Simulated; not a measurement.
# Lattice dynamics of CrTe2 monolayer (2H), part 2 of 2

Wanted: phonon frequencies of CrTe2 monolayer (2H) and what follows from them.

DFT PBE, scalar-relativistic, plane waves, PAW.

So far. Step 4 (Tight relaxation): The largest force component left is 0.23 meV/Å, within the tolerances set. Step 5 (Zone-centre response): Before it was imposed, the acoustic sum rule was missed by 3.8e-5 eV/Å² and the charge sum rule by 0.0014 e. Small misses are needed for a sound result but don't prove that mesh and cutoff are converged. The lowest optical mode is real, 103 cm⁻¹.

## Step 6: The dispersion (continued)

Tetrahedra on a 24×24×1 mesh, mean over bins of 5 cm-1. Interpolated from a 6×6×1 q mesh. The phonon density of states by wavenumber; read off at these points:

wavenumber (cm⁻¹), phonon density of states (1/cm⁻¹/cell) and a bar:
```
        2      0.003 #
       18      0.007 #
       32      0.010 ##
       48      0.015 ###
       68      0.034 ########
       78      0.078 #################
       82      0.039 #########
       98      0.075 #################
      102      0.095 #####################
      112      0.048 ###########
      128      0.056 #############
      138      0.134 ##############################
      142      0.042 #########
      148      0.105 #######################
      158      0.014 ###
      178      0.000 
      192      0.000 
      208      0.000 
      222      0.000 
      238      0.000 
      252      0.040 #########
      268      0.009 ##
      278      0.093 #####################
      288      0.047 ##########
      302      0.018 ####
      318      0.012 ###
      332      0.001
```

The partial phonon density of states has structure finer than the step of the table below, so its rows give means over 10 cm⁻¹, whole bins alone (the curve runs from -10 to 350 cm⁻¹). Peaks (cm⁻¹: height): Cr 78.4: 0.0114, 262.1: 0.0398, 275.7: 0.0669; Te 78.4: 0.0560, 101.1: 0.0800, 137.4: 0.103, 146.4: 0.0911.

Phonopy on the run's constants, 19x19x1 mesh, Gaussian sigma 2.6 cm-1. Interpolated from a 6×6×1 q mesh. The partial phonon density of states by wavenumber; means over each step; values in 1/cm⁻¹/cell:

| wavenumber (cm⁻¹) | Cr | Te |
| --- | --- | --- |
| 0 | 3.7e-4 | 0.00183 |
| 10 | 7.5e-4 | 0.00387 |
| 20 | 0.00123 | 0.00646 |
| 30 | 0.00137 | 0.00749 |
| 40 | 0.00192 | 0.0106 |
| 50 | 0.00220 | 0.0127 |
| 60 | 0.00405 | 0.0206 |
| 70 | 0.00703 | 0.0335 |
| 80 | 0.00936 | 0.0460 |
| 90 | 0.00489 | 0.0305 |
| 100 | 0.00951 | 0.0696 |
| 110 | 0.00269 | 0.0545 |
| 120 | 1.5e-4 | 0.0506 |
| 130 | 1.2e-4 | 0.0539 |
| 140 | 2.7e-4 | 0.0813 |
| 150 | 2.1e-4 | 0.0605 |
| 160 | 4.4e-5 | 0.00984 |
| 170 | 0 | 1.5e-4 |
| 180 | 0 | 0 |
| 190 | 0 | 0 |
| 200 | 0 | 0 |
| 210 | 0 | 0 |
| 220 | 0 | 0 |
| 230 | 1.5e-5 | 6.8e-6 |
| 240 | 0.00915 | 0.00365 |
| 250 | 0.0299 | 0.00875 |
| 260 | 0.0365 | 0.00725 |
| 270 | 0.0385 | 0.00697 |
| 280 | 0.0593 | 0.00787 |
| 290 | 0.0364 | 0.00454 |
| 300 | 0.0182 | 0.00261 |
| 310 | 0.0126 | 0.00206 |
| 320 | 0.00923 | 0.00169 |
| 330 | 0.00404 | 8.0e-4 |
| 340 | 4.8e-5 | 9.7e-6 |

Harmonic thermodynamic functions per atom, from the density of states. Interpolated from a 6×6×1 q mesh. Thermodynamic functions, by row:

| T (K) | F_vib (meV/atom) | S (J/mol-atom/K) | C_V (J/mol-atom/K) |
| --- | --- | --- | --- |
| 0 | 30.18 | 0 | 0 |
| 100 | 24.5 | 13.49 | 16.19 |
| 200 | 3.11 | 26.88 | 21.81 |
| 300 | -29.78 | 36.09 | 23.42 |
| 400 | -70.88 | 42.92 | 24.06 |
| 500 | -118.3 | 48.33 | 24.36 |
| 600 | -170.7 | 52.78 | 24.53 |
| 700 | -227.4 | 56.58 | 24.64 |
| 800 | -287.8 | 59.87 | 24.7 |
| 900 | -351.4 | 62.78 | 24.75 |
| 1000 | -417.9 | 65.39 | 24.79 |

Symmetry leaves 7 wavevectors to solve. The lowest mode among them, the acoustic zeros apart, lies at q = (0, 0.167, 0) and is real, 27.6 cm⁻¹.

## Step 7: Another isotope

An isotope changes the mass and not the force constants, so no new electronic calculation is needed; the shifts show which modes move this element.

The same force constants with the mass of Te changed from 127.600 to 129.906 u (phonopy, no LO-TO term). Both lists are sorted by frequency; levels can cross, so a row need not hold one and the same mode. Modes under 3 cm⁻¹ are left out. Isotope shifts, by row:

| q | rank | natural mass (cm⁻¹) | changed mass (cm⁻¹) |
| --- | --- | --- | --- |
| 0 0 0 | 4 | 102.9 | 102 |
| 0 0 0 | 5 | 102.9 | 102 |
| 0 0 0 | 6 | 161.3 | 159.9 |
| 0 0 0 | 7 | 262.8 | 262.4 |
| 0 0 0 | 8 | 262.8 | 262.4 |
| 0 0 0 | 9 | 330.6 | 330.1 |
| 0 0.1667 0 | 1 | 27.57 | 27.36 |
| 0 0.1667 0 | 2 | 39.83 | 39.53 |
| 0 0.1667 0 | 3 | 67.95 | 67.44 |
| 0 0.1667 0 | 4 | 106.9 | 106 |
| 0 0.1667 0 | 5 | 120.4 | 119.3 |
| 0 0.1667 0 | 6 | 154.2 | 152.9 |
| 0 0.1667 0 | 7 | 263.8 | 263.4 |
| 0 0.1667 0 | 8 | 275.6 | 275.2 |
| 0 0.1667 0 | 9 | 319.7 | 319.3 |
| 0 0.3333 0 | 1 | 68.23 | 67.7 |
| 0 0.3333 0 | 2 | 74.74 | 74.16 |
| 0 0.3333 0 | 3 | 105.9 | 105.1 |
| 0 0.3333 0 | 4 | 114.2 | 113.2 |
| 0 0.3333 0 | 5 | 137.4 | 136.2 |
| 0 0.3333 0 | 6 | 146.1 | 144.8 |
| 0 0.3333 0 | 7 | 260.1 | 259.8 |
| 0 0.3333 0 | 8 | 270.4 | 269.9 |
| 0 0.3333 0 | 9 | 299.9 | 299.6 |
| 0 -0.5 0 | 1 | 78.12 | 77.51 |
| 0 -0.5 0 | 2 | 101.3 | 100.5 |
| 0 -0.5 0 | 3 | 104.7 | 103.9 |
| 0 -0.5 0 | 4 | 117.4 | 116.4 |
| 0 -0.5 0 | 5 | 138.2 | 137 |
| 0 -0.5 0 | 6 | 152 | 150.6 |
| 0 -0.5 0 | 7 | 256.4 | 256.1 |
| 0 -0.5 0 | 8 | 268.7 | 268.3 |
| 0 -0.5 0 | 9 | 289 | 288.7 |

A mode of this element alone would shift by -0.89 %. The highest zone-centre frequency without the field goes from 330.6 to 330.1 cm⁻¹ (-0.2 %). The product of the frequency ratios over all optical modes at Γ is 0.969; the product rule, (m/m′)^(3k/2) (M′/M)^(3/2) with k = 2 such atoms and M the mass of the cell, gives 0.969.

## Step 8: What came out

| Property | Result |
| --- | --- |
| space group after relaxation (within 0.01 Å) | P-6m2 |
| area per atom | 3.50 Å² |
| gap on the k-mesh | 0.529 eV |
| highest optical mode at the zone centre (no LO-TO term) | 331 cm⁻¹ |
| lowest optical zone-centre mode | 103 cm⁻¹ |
| largest Born charge (third of the trace) | -2.78 e |
| lowest mode on the q mesh (acoustic modes at Γ apart) | 27.6 cm⁻¹ |
| highest frequency on the path or at a solved wavevector | 331 cm⁻¹ |
| zero-point energy per atom | 30.2 meV |
| heat capacity at 300 K | 23.4 J/(mol atoms K) |
| vibrational entropy at 300 K | 36.1 J/(mol atoms K) |
| imaginary modes on the 6×6×1 q mesh | none |

In words: The structure is a minimum as far as tested: no mode is imaginary at the 7 irreducible wavevectors of the 6×6×1 mesh, and the softest away from the acoustic zeros lies at 28 cm⁻¹. Without the field, the optical modes at Γ span 103 to 331 cm⁻¹. The highest mode in this list at Γ, 330.6 cm⁻¹, is mostly motion of Cr (83 % of the kinetic energy). The strongest infrared line is at 263 cm⁻¹. Averaged over orientations, the strongest Raman line at 532 nm and 300 K is at 161 cm⁻¹. The tensors are the static, non-resonant ones, while 532 nm light (2.33 eV) lies above the computed gap. On the path and the mesh, the widest gap between branches runs from 161 to 242 cm⁻¹. The phonon runs are without spin polarisation, although Cr often carries a moment. In a sheet or slab the interpolated bending branch near Γ is rough, since the rotational sum rule isn't imposed. Dielectric tensors refer to the cell with its vacuum. Spin-orbit coupling is left out, which can matter for the heavy elements here. The starting cell was built on a prototype and not taken from a measurement. These are harmonic frequencies at zero temperature: anharmonic shifts, linewidths and thermal expansion are left out.

Wall times in the study that this comes from, which may hold more runs than are used here (CrTe2, 3 atoms, cutoff 420 eV), all on 8 threads of Intel Xeon 6975P-C (Granite Rapids), shared host:

| run | level | k-mesh | q-mesh | runs | wall time |
| --- | --- | --- | --- | --- | --- |
| SCF | PBE, spin-polarised | 6×6×1 | – | 1 | 3.2 s |
| cell relaxation | PBE | 6×6×1 | – | 1 | 4.5 s |
| cell relaxation | PBE | 12×12×1 | – | 2 | 4.6 to 7.3 s each |
| DFPT phonons and Raman tensors | PBE | 12×12×1 | – | 1 | 4.6 min |
| DFPT phonons | PBE | 12×12×1 | 6×6×1 | 1 | 5.7 min |

[Logs are printed without paths, hosts, clocks, repeated set-up lines and the standing remarks that a program may print on its own settings, such as how far it seeks lower states.]

[Hosts, paths, dates, database ids (printed as entryN), source tags and the programs' standing remarks are cut or masked in the printed files.]
